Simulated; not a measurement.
**Ge, the end x = 1 of the diamond Si-Ge line (64 atoms): from LDA to hybrid functionals**

Aim: see how levels and forces of Ge, the end x = 1 of the diamond Si-Ge line (64 atoms) change from semilocal to hybrid functionals, and at what cost.

Main program and level: unnamed code; Kohn-Sham DFT, PBE, PAW (set soft_2), plane waves.

## Step 1: The structure

The cell holds 64 atoms: 64 Ge. Cell: a = 11.520 Å, b = 11.520 Å, c = 11.520 Å, α = 90.0°, β = 90.0°, γ = 90.0°. It derives from Ge. Diamond Si-Ge: 64 atoms, 64 of 64 Si sites given to Ge at random, cell and internal coordinates interpolated linearly between the end members (Vegard's rule); not relaxed, displaced by a Gaussian of 0.02 Å. Lattice constants are starting values near those of PBE.

Before any run, some limits are plain. The host structure and its lattice constant were typed by rule, without a check against the phase diagram. Only the Γ point is sampled, in a cell whose shortest periodic width is 12 Å.

## Step 2: Plane-wave single point

The first run fixes the reference, at a cutoff of 420 eV.

Input file input.yaml:

```yaml
crystal:
  lattice:
    - [11.52, 0.0, 0.0]
    - [0.0, 11.52, 0.0]
    - [0.0, 0.0, 11.52]
  atoms:
    - { symbol: Ge, position: [0.99928, 0.9999, 0.99629] }
    - { symbol: Ge, position: [0.12785, 0.12189, 0.12354] }
    - { symbol: Ge, position: [0.00087, 0.24784, 0.24816] }
    - { symbol: Ge, position: [0.12342, 0.37596, 0.37898] }
    - { symbol: Ge, position: [0.25007, 0.99806, 0.25094] }
    - { symbol: Ge, position: [0.37397, 0.12497, 0.37704] }
    - { symbol: Ge, position: [0.2487, 0.25002, 0.99848] }
    - { symbol: Ge, position: [0.37473, 0.37545, 0.12328] }
    - { symbol: Ge, position: [0.99941, 0.99959, 0.49889] }
    - { symbol: Ge, position: [0.12294, 0.12253, 0.62473] }
    - { symbol: Ge, position: [0.99953, 0.25387, 0.74577] }
    - { symbol: Ge, position: [0.1252, 0.37564, 0.87736] }
    - { symbol: Ge, position: [0.25087, 0.99853, 0.75] }
    - { symbol: Ge, position: [0.37594, 0.12446, 0.87634] }
    - { symbol: Ge, position: [0.24676, 0.25301, 0.50255] }
    - { symbol: Ge, position: [0.37442, 0.37606, 0.62508] }
    - { symbol: Ge, position: [0.99856, 0.50015, 0.00174] }
    - { symbol: Ge, position: [0.12434, 0.62435, 0.12487] }
    - { symbol: Ge, position: [0.00075, 0.75222, 0.2489] }
    - { symbol: Ge, position: [0.12588, 0.87538, 0.37177] }
    - { symbol: Ge, position: [0.24927, 0.49977, 0.24993] }
    - { symbol: Ge, position: [0.37557, 0.62146, 0.37508] }
    - { symbol: Ge, position: [0.24882, 0.7475, 0.00091] }
    - { symbol: Ge, position: [0.37628, 0.87387, 0.12646] }
    - { symbol: Ge, position: [0.99934, 0.50012, 0.49809] }
    - { symbol: Ge, position: [0.12775, 0.62038, 0.62484] }
    - { symbol: Ge, position: [0.00121, 0.74647, 0.74967] }
    - { symbol: Ge, position: [0.12487, 0.87643, 0.87717] }
    - { symbol: Ge, position: [0.2493, 0.4976, 0.75237] }
    - { symbol: Ge, position: [0.37711, 0.6242, 0.87561] }
    - { symbol: Ge, position: [0.25066, 0.75098, 0.50035] }
    - { symbol: Ge, position: [0.37744, 0.87198, 0.62681] }
    - { symbol: Ge, position: [0.50066, 0.99962, 0.00204] }
    - { symbol: Ge, position: [0.62093, 0.12702, 0.12567] }
    - { symbol: Ge, position: [0.49803, 0.25075, 0.24947] }
    - { symbol: Ge, position: [0.62949, 0.37819, 0.37577] }
    - { symbol: Ge, position: [0.74875, 0.99899, 0.24944] }
    - { symbol: Ge, position: [0.87403, 0.12343, 0.37397] }
    - { symbol: Ge, position: [0.74952, 0.2491, 0.99879] }
    - { symbol: Ge, position: [0.87339, 0.37943, 0.12244] }
    - { symbol: Ge, position: [0.49823, 0.00075, 0.49944] }
    - { symbol: Ge, position: [0.62574, 0.12639, 0.62719] }
    - { symbol: Ge, position: [0.50131, 0.24827, 0.75193] }
    - { symbol: Ge, position: [0.62194, 0.3748, 0.87414] }
    - { symbol: Ge, position: [0.74816, 0.00103, 0.74968] }
    - { symbol: Ge, position: [0.87677, 0.12243, 0.87647] }
    - { symbol: Ge, position: [0.75086, 0.25022, 0.49754] }
    - { symbol: Ge, position: [0.87456, 0.37231, 0.62138] }
    - { symbol: Ge, position: [0.50569, 0.50169, 0.00311] }
    - { symbol: Ge, position: [0.62426, 0.62621, 0.12621] }
    - { symbol: Ge, position: [0.50104, 0.75001, 0.2496] }
    - { symbol: Ge, position: [0.62141, 0.87606, 0.37574] }
    - { symbol: Ge, position: [0.75194, 0.49952, 0.25302] }
    - { symbol: Ge, position: [0.87422, 0.62282, 0.37663] }
    - { symbol: Ge, position: [0.74919, 0.74782, 0.00022] }
    - { symbol: Ge, position: [0.87631, 0.87542, 0.12586] }
    - { symbol: Ge, position: [0.50713, 0.50143, 0.50266] }
    - { symbol: Ge, position: [0.62155, 0.62563, 0.62634] }
    - { symbol: Ge, position: [0.49937, 0.74848, 0.75069] }
    - { symbol: Ge, position: [0.62445, 0.87397, 0.877] }
    - { symbol: Ge, position: [0.75232, 0.50053, 0.74921] }
    - { symbol: Ge, position: [0.87589, 0.62644, 0.87609] }
    - { symbol: Ge, position: [0.74748, 0.74941, 0.50062] }
    - { symbol: Ge, position: [0.87608, 0.87667, 0.62632] }
kpoints:
  mp_grid: { grid: [1, 1, 1] }
hamiltonian:
  xc: pbe
scf:
  occupations: { method: fermi_dirac, width: 0.05 }
output:
  forces: true
  stress: true
  populations: true
  dos:
    method: { smearing: { sigma: 0.08 } }
    de: 0.1
    projected: { site_lists: { Ge: [Ge] } }
  eigenvalues: true
  write_density: true
  write_potential: true
  volumetric_format: npy
```

Run with:

```
$ dft run input.yaml --threads 4 --pin off --max-ram 8192MiB --backend cpu --events-out ev --progress --plain --runs-dir out
```

Numbers of over 12 decimals in the logs are rounded to 6 here.

Log:

```text
Engine: dft, x86_64-unknown-linux-gnu
Pseudopotentials: kind: paw
Pseudopotential: Ge, paw, valence charge 14, recommended cutoff 420 eV (normal), Ge.paw
[... 5 lines on functional and potentials left out ...]
Crystal: 64 atoms, lattice volume = 1528.824 Å³
Basis set: ecut = 420 eV, 29855 PW (Γ), exchange–correlation on 160×160×160 points (8 copies of the dense FFT grid, shifted against one another)
Bands: 538, of which v1, the nominal top of the filled ones, is band 448 counted from 1 (447 counted from 0)
Symmetry: 1 space group operations
Space group: P1 (ITA 1), of the structure as read, at distance tolerance 1.2e-4 Å
k-points: 1
[... 3 lines on functional and potentials left out ...]
Initial density: superposition of atomic densities (neutral atoms: chi_scale 0, normalization atom), corrected by the library's trained network
Initial wavefunctions: pseudopotential atomic-orbital guess
Functional: x = pbe(κ = 0.804, μ = 0.219515), c = pbe(β = 0.066725)
SCF iter   1: F=—  HF=-274870.468478 eV  |F-HF|=—  |Δ(HF+E_count)|=         —  Δρ=1.88e-3  dr2=4.42e-2  ethr=1.77e-3  ⟨swp⟩=5.0  Hψ=1659  notcnv=0  defer=55
preconditioner: auto → LDOS  [insulator: Δε(μ)=0.420 eV  Ē_g=22.335 eV  σ=0.050 eV  W_gap=0.54  n_scr=388 (ndim 8)  ℏωp=28.4 eV  f_vac=0.091  D(μ)=54.78/eV (n_scr^D=436)  ε∞_Penn≈2.6  β→1.0]
SCF iter   2: F=—  HF=-274870.461028 eV  |F-HF|=—  |Δ(HF+E_count)|=   7.45e-3  Δρ=1.58e-3  dr2=2.14e-2  ethr=4.93e-6  ⟨swp⟩=2.0  Hψ=1085  notcnv=0  defer=61
SCF iter   3: F=—  HF=-274870.438273 eV  |F-HF|=—  |Δ(HF+E_count)|=   2.28e-2  Δρ=2.85e-4  dr2=2.18e-3  ethr=2.39e-6  ⟨swp⟩=2.0  Hψ=930  notcnv=0  defer=61
SCF iter   4: F=—  HF=-274870.438181 eV  |F-HF|=—  |Δ(HF+E_count)|=   9.16e-5  Δρ=1.07e-4  dr2=5.17e-4  ethr=2.43e-7  ⟨swp⟩=2.0  Hψ=609  notcnv=0  defer=61
SCF iter   5: F=—  HF=-274870.438033 eV  |F-HF|=—  |Δ(HF+E_count)|=   1.48e-4  Δρ=4.38e-5  dr2=1.11e-4  ethr=5.77e-8  ⟨swp⟩=2.0  Hψ=930  notcnv=0  defer=61
SCF iter   6: F=—  HF=-274870.437994 eV  |F-HF|=—  |Δ(HF+E_count)|=   3.92e-5  Δρ=2.34e-5  dr2=1.57e-5  ethr=1.24e-8  ⟨swp⟩=2.0  Hψ=930  notcnv=0  defer=61
SCF iter   7: F=—  HF=-274870.439862 eV  |F-HF|=—  |Δ(HF+E_count)|=   1.87e-3  Δρ=6.34e-6  dr2=1.46e-6  ethr=1.75e-9  ⟨swp⟩=2.0  Hψ=930  notcnv=0  defer=61
SCF iter   8: F=—  HF=-274870.439862 eV  |F-HF|=—  |Δ(HF+E_count)|=   2.05e-7  Δρ=2.61e-6  dr2=2.89e-7  ethr=1.63e-10  ⟨swp⟩=2.0  Hψ=929  notcnv=0  defer=61
SCF iter   9: F=-274870.439862 eV  HF=-274870.439862 eV  |F-HF|=6.95e-8  |Δ(HF+E_count)|=   7.61e-8  Δρ=1.30e-6  dr2=7.42e-8  ethr=1.12e-11  ⟨swp⟩=14.0  Hψ=3981  notcnv=0
SCF 1 converged in 9 iterations: F = -274870.439862 eV  dr2 = 7.42e-8
  greatest PAW one-centre occupation: 0.998 electrons in one spin orbital (limit 2), on the Ge atom at site 34 (counted from 0), in its partial waves of l = 2
SCF converged after 9 iterations
Free energy (F): -274870.439862 eV
Harris-Foulkes:  -274870.439862 eV  (|F-HF|=6.95e-8)
Internal energy: -274870.031240 eV  (E = F + TS)
E sigma→0 (E₀):  -274870.235551 eV
Entropy (-TS):   -0.408622 eV (-6.385 meV/atom)
Fermi energy:    7.883454 eV
--- Per-component energies (eV) ---
  E_band       = -10026.345661
  E_kinetic    = 7119.752032
  E_local      = -160658.715593  (includes V_loc(G=0)·N_el)
  E_nonlocal   = 26756.062609
  E_hartree    = 70426.349947
  E_xc         = -4828.446987
  E_vxc        = -4122.195016  (∫ρ·V_xc dr)
  E_paw        = -129241.600815  (= ΣΔE_a)
  E_vpaw       = -19974.007297  (= ΣTr[D̂ρ^β])
  E_aug_tail   = 0.023802  (compensation charges beyond the density's cutoff)
  E_ewald      = -84443.456233
  E_smearing   = -0.408622  (= −TS)
  E_closure    = -0.000000  (closes the sum)
  Σ components = -274870.439862   (vs F -274870.439862, Δ=0.00e0)
--- Forces (eV/Å), atoms counted from 1 ---
  atom   1  Ge     0.17797495    -0.10484909     0.49652165
  atom   2  Ge    -0.23951795     0.11076553     0.07062784
  atom   3  Ge    -0.04265739     0.23591580    -0.03344717
  atom   4  Ge    -0.02303014    -0.17567598    -0.55395452
  atom   5  Ge     0.28974510     0.19082326    -0.17564322
  atom   6  Ge    -0.23161195     0.23676446    -0.04897283
  atom   7  Ge     0.25471614    -0.09041977     0.07868316
  atom   8  Ge    -0.03019556     0.03810690     0.07336881
  atom   9  Ge     0.06750965    -0.07976718    -0.11945952
  atom  10  Ge     0.12326676     0.19019444     0.12512709
  atom  11  Ge     0.11536264    -0.44203455     0.44147855
  atom  12  Ge    -0.31405799    -0.07538534    -0.15540095
  atom  13  Ge     0.03623274     0.06875087    -0.01418380
  atom  14  Ge    -0.12013745    -0.06596635    -0.02988937
[...]
atom  63  Ge     0.12910611     0.16952216     0.01408760
  atom  64  Ge    -0.17575605    -0.29096264    -0.02553485
  max |Σ_I F_I| component: 2.72e-6 eV/Å
--- Stress (GPa, compression-positive) ---
        2.271435      -0.232408       0.033699
       -0.232408       2.281865       0.067612
        0.033699       0.067612       2.265695
  P = ⅓ Tr σ = 2.2730 GPa (22.730 kbar)
--- Band table (eV) ---
  k-point 0: bands = ["-16.8556", "-16.8479", "-16.8438", "-16.8385", [... 522 levels ...], "12.6468", "12.6506", "12.6557", "12.6912", "12.7912", "12.8006", "12.8138", "12.8279", "12.8366", "12.8445", "12.8536", "12.8664"]
--- Löwdin populations: 64 sites ---
  site symbol       q [e]
     0     Ge     13.9756
     1     Ge     13.9837
     2     Ge     13.9858
[...]
63     Ge     13.9854
  spilling = 0.001346 (of n_electrons = 896.000000)
```

Run time: 17 s. Hardware: 4 threads of Intel Xeon 6975P-C (Granite Rapids), shared host; peak memory 2.3 GiB; 61 s of CPU time.

The run gave:

* free energy: -274870.4399 eV
* free energy per atom: -4294.8506 eV/atom
* SCF cycles: 9
* pressure: 2.273 GPa
* r.m.s. force component: 0.2308 eV/Å
* longest force: 0.8554 eV/Å
* Fermi energy: 7.883 eV
* levels partly filled by over 2 per cent: 7
* spilling of the projection: 0.001346

The r.m.s. force component of 0.23 eV/Å and the pressure of 2.3 GPa set the scale for the differences below.

## Step 3: Functional HSE06

HSE06 mixes in a quarter of exact exchange at short range, which counters self-interaction, at a higher cost.

This step: Kohn-Sham DFT, HSE06, PAW (set soft_2), plane waves.

Edit input.yaml of step 2 so:

```diff
@@ -10,3 +10,3 @@
 hamiltonian:
-  xc: pbe
+  xc: hse06
 scf:
@@ -22,4 +22 @@
   eigenvalues: true
-  write_density: true
-  write_potential: true
-  volumetric_format: npy
```

Log:

```text
Warning: output.stress: scf.convergence.dr2_threshold = 1e-7 eV (the SCF's general default) is looser than the 1.6e-9 eV advised for a printed stress (1e-10 eV for each atom of the cell: 64, of which 16 are counted). What an SCF threshold leaves in a stress goes as its square root, and in the free energy as the threshold itself, and one threshold admits the most on a small cell: [...]
Warning: output.stress: scf.exx.energy_threshold = 1e-6 eV is looser than the 1.6e-7 eV advised for a stress under a hybrid functional (1e-8 eV for each atom of the cell: 64, of which 16 are counted). Every SCF of the exchange loop can meet its threshold on dr2 while the loop round them stops early: [...]
exact exchange: scf.exx.singularity resolves to wigner_seitz, which cuts the screened interaction at the faces of the exchange supercell's Wigner-Seitz cell, so that each pair interacts once, at the shortest of its separations (the periodic images that this leaves out come, [...]
[...]
Crystal: 64 atoms, lattice volume = 1528.824 Å³
Basis set: ecut = 420 eV, 29855 PW (Γ), exchange–correlation on 160×160×160 points (8 copies of the dense FFT grid, shifted against one another)
Bands: 538, of which v1, the nominal top of the filled ones, is band 448 counted from 1 (447 counted from 0)
Symmetry: 1 space group operations
[...]
k-points: 1
[...]
SCF iter   1: F=—  HF=-274870.453197 eV  |F-HF|=—  |Δ(HF+E_count)|=         —  Δρ=2.06e-3  dr2=3.78e-2  ethr=1.77e-3  ⟨swp⟩=20.0  Hψ=2804  notcnv=4  reapply=1
[...]
SCF iter  14: F=—  HF=-274870.473024 eV  |F-HF|=—  |Δ(HF+E_count)|=  6.40e-10  Δρ=1.62e-7  dr2=2.00e-9  ethr=2.03e-12 (applied; sched 1.00e-12)  ⟨swp⟩=3.0  Hψ=997  notcnv=0
SCF iter  15: F=-274870.473024 eV  HF=-274870.473024 eV  |F-HF|=1.75e-10  |Δ(HF+E_count)|=  2.33e-10  Δρ=9.33e-8  dr2=2.43e-10  ethr=3.70e-12 (applied; sched 1.00e-12)  ⟨swp⟩=2.0  Hψ=991  notcnv=0
SCF 1 converged in 15 iterations: F = -274870.473024 eV  dr2 = 2.43e-10
[...]
the semilocal start has a gap of 0.004 eV: under exact exchange another state, often on complex orbitals, can lie lower than the one that it leads to. A single point with scf.lower_state_search: full and scf.eigensolver.gamma_real: false can look for it
[...]
Exchange kernel: α = 0.2500, screened, ω = 0.2079 Å⁻¹, Wigner–Seitz truncation, v(0) = 965.5691 eV·Å³, q-mesh 1×1×1, nearest image of the exchange supercell L = 11.52 Å, pair-density grid 54×54×54, without the augmentation charges, whose exchange is taken in its separable form (sized by the pseudopotential files, [...]
Frozen-core exchange: fock
iter 1 solved again at ethr=5.47e-5 eV; its pass at ethr=1.00e-1 eV (dr2=4.90e-1 eV) is discarded
SCF iter   1: F=—  HF=-274925.421330 eV  |F-HF|=—  |Δ(HF+E_count)|=         —  Δρ=1.32e-2  dr2=9.27e-1  ethr=5.47e-5  ⟨swp⟩=5.0  Hψ=3168  notcnv=0
eigensolver tolerance schedule calibrated: the retry pair's looser diagonalisation under-reported the residual by θ = 0.37 (0.11/decade); ethr = c·dr2/N_el runs at the constant in force after the calibration composes with the one it found (an armed cap, an earlier calibration), c = 7.7e-2
[...]
SCF iter   2: F=—  HF=-274925.492123 eV  |F-HF|=—  |Δ(HF+E_count)|=   7.08e-2  Δρ=6.74e-3  dr2=2.49e-1  ethr=5.47e-5  ⟨swp⟩=4.0  Hψ=1602  notcnv=0
[...]
SCF iter   6: F=—  HF=-274925.608097 eV  |F-HF|=—  |Δ(HF+E_count)|=   3.69e-3  Δρ=1.43e-4  dr2=3.51e-3  ethr=1.71e-6  ⟨swp⟩=3.0  Hψ=1009  notcnv=0
SCF iter   7: F=-274925.607203 eV  HF=-274925.607382 eV  |F-HF|=1.78e-4  |Δ(HF+E_count)|=   7.16e-4  Δρ=5.01e-5  dr2=2.01e-4  ethr=2.98e-7  ⟨swp⟩=4.0  Hψ=1032  notcnv=0
SCF 2 stopped early in 7 iterations: F = -274925.607203 eV  dr2 = 2.01e-4
  Residual-converged pass: ⟨swp⟩=5.0  Hψ=1887  notcnv=0  max |occ|·‖R‖ = 5.8e-6 eV (tolerance 6.7e-6 eV)  dr2=1.67e-4  dr2_onsite=4.72e-6  max |Δocc| = 8.4e-8
[...]
hybrid outer 1: dexx = +1.086e0 eV, tail = 6.27e-3 eV
[...]
Frozen-core exchange: fock
SCF iter   1: F=—  HF=-274925.646769 eV  |F-HF|=—  |Δ(HF+E_count)|=         —  Δρ=1.20e-4  dr2=1.22e-4  ethr=3.50e-6  ⟨swp⟩=4.0  Hψ=1166  notcnv=0
[...]
SCF iter   8: F=—  HF=-274925.646876 eV  |F-HF|=—  |Δ(HF+E_count)|=   2.24e-8  Δρ=5.12e-7  dr2=8.82e-9  ethr=8.98e-12  ⟨swp⟩=6.0  Hψ=1189  notcnv=0  defer=30
SCF iter   9: F=-274925.646876 eV  HF=-274925.646876 eV  |F-HF|=1.46e-9  |Δ(HF+E_count)|=   1.40e-9  Δρ=1.51e-7  dr2=8.18e-10  ethr=4.48e-12 (applied; sched 1.00e-12)  ⟨swp⟩=2.0  Hψ=991  notcnv=0
SCF 3 converged in 9 iterations: F = -274925.646876 eV  dr2 = 8.18e-10
[...]
hybrid outer 2: dexx = +7.366e-5 eV, tail = 6.26e-7 eV, Δε = 7.22e-3 eV (about 1.43e-4 eV left of the loop's levels), ΔF = 8.25e-3 eV/Å (tail 1.18e-3)
[...]
Frozen-core exchange: fock
SCF iter   1: F=—  HF=-274925.646878 eV  |F-HF|=—  |Δ(HF+E_count)|=         —  Δρ=1.25e-6  dr2=1.69e-8  ethr=3.49e-10  ⟨swp⟩=12.0  Hψ=1481  notcnv=0
[...]
SCF iter   4: F=-274925.646878 eV  HF=-274925.646878 eV  |F-HF|=1.28e-9  |Δ(HF+E_count)|=   1.34e-9  Δρ=2.38e-7  dr2=1.39e-9  ethr=2.46e-12 (applied; sched 1.00e-12)  ⟨swp⟩=3.0  Hψ=996  notcnv=0
SCF 4 converged in 4 iterations: F = -274925.646878 eV  dr2 = 1.39e-9
[...]
hybrid SCF converged: 3 outer / 20 inner (+15 warm-up), last move |dexx| = 3.83e-8 eV, tail = 3.49e-9 eV
Stability not checked: this state was not tested for a lower state beside it, because the functional holds exact exchange (a hybrid, or Hartree-Fock), whose exchange loop this test does not read (fock_operator; see scf.lower_state_search)
Free energy (F): -274925.646878 eV
Frozen-core exchange: fock
[...]
Internal energy: -274925.611838 eV  (E = F + TS)
E sigma→0 (E₀):  -274925.629358 eV
Entropy (-TS):   -0.035040 eV (-0.547 meV/atom)
Fermi energy:    7.804811 eV
[...]
Σ components = -274925.646878   (vs F -274925.646878, Δ=0.00e0)
--- Forces (eV/Å), atoms counted from 1 ---
  atom   1  Ge     0.20386240    -0.11402081     0.64271544
  atom   2  Ge    -0.29511439     0.13884569     0.00553010
  atom   3  Ge    -0.07500968     0.30302204     0.01393620
  atom   4  Ge     0.03004923    -0.18597259    -0.71551185
[...]
atom  64  Ge    -0.18323974    -0.37550588    -0.10163150
  max |Σ_I F_I| component: 4.29e-5 eV/Å
--- Stress (GPa, compression-positive) ---
       -2.507937      -0.121659       0.022871
       -0.121659      -2.510388       0.032326
        0.022871       0.032326      -2.493624
  P = ⅓ Tr σ = -2.5040 GPa (-25.040 kbar)
--- Band table (eV) ---
[...]
--- Löwdin populations: 64 sites ---
  site symbol       q [e]
     0     Ge     13.9719
     1     Ge     13.9798
     2     Ge     13.9907
[...]
63     Ge     13.9833
  spilling = 0.001467 (of n_electrons = 896.000000)
```

Run time: 6.9 min. Hardware: 4 threads; peak memory 6.1 GiB; 26 min of CPU time.

The program notes that the gap was narrow in the semilocal warm-up, the exchange threshold is loose for the stress and the SCF threshold is loose for the stress.

Forces differ from the reference by 60 meV/Å r.m.s., 26 % of their size; the pressure by -4.8 GPa. It took 6.9 min and 35 cycles; the reference's time can't be set against it, since the two runs asked for unlike analyses.

The run gave:

- free energy: -274925.6469 eV
- free energy per atom: -4295.7132 eV/atom
- SCF cycles: 35
- pressure: -2.504 GPa
- r.m.s. force component: 0.2753 eV/Å
- longest force: 0.9811 eV/Å
- Fermi energy: 7.805 eV
- spacing of highest filled and lowest empty level: 0.3598 eV
- levels partly filled by over 2 per cent: 1
- spilling of the projection: 0.001467

Length of the force by element:

```csv
element,coordination,atoms,mean length of the force (eV/Å),spread,least,most
Ge,all,64,0.433,0.198,0.0903,0.981
```

The mean of these charges, 0.021 e, is only the charge that the projection spills.

Löwdin charges by element (they lack the spilled electrons, 0.021 e an atom on average):

```csv
element,coordination,atoms,mean charge (e),spread,least,most
Ge,all,64,0.0205,0.0043,0.0093,0.0281
```

Density of states as counts of states in windows of 1 eV (from the Fermi level), total and the larger projections:

```csv
from (eV),to (eV),total,Ge p,Ge s
-14,-13,2.0,0.0,2.0
-13,-12,12.2,2.9,9.2
-12,-11,31.8,8.1,23.6
-11,-10,0.0,0.0,0.0
-10,-9,36.0,12.3,23.6
-9,-8,8.0,5.0,2.9
-8,-7,22.6,10.4,12.1
-7,-6,1.4,0.6,0.7
-6,-5,12.0,5.1,6.8
-5,-4,44.7,43.3,1.1
-4,-3,15.3,15.1,0.1
-3,-2,24.0,23.9,0.0
-2,-1,40.0,39.8,0.0
-1,0,6.0,5.9,0.0
0,1,10.1,3.0,6.8
1,2,23.9,15.8,6.2
2,3,27.0,18.4,7.0
3,4,15.0,8.9,3.7
4,5,40.1,28.2,7.1
```

The curve was stored every 0.100 eV, coarse against its broadening of 0.08 eV, so these counts are rough.

The stored curve holds about 256 of the 896 electrons; the rest, give or take the few that broadening carries across the Fermi level, lie in deeper levels below its range.

The levels nearest the highest filled one (over half full), pooled over k-points and spins:

```csv
level less the highest filled one (eV),occupation
-1.42,2
-1.41,2
-1.39,2
-0.0631,1.99
-0.0317,1.98
0,1.96
0.360,0.071
0.630,0
0.638,0
0.654,0
0.663,0
1.27,0
```

[end of part 1 of 3]

[Logs are printed without paths, hosts, clocks, repeated set-up lines and the standing remarks that a program may print on its own settings, such as how far it seeks lower states.]

[Hosts, paths, dates, database ids (printed as entryN), source tags and the programs' standing remarks are cut or masked in the printed files.]
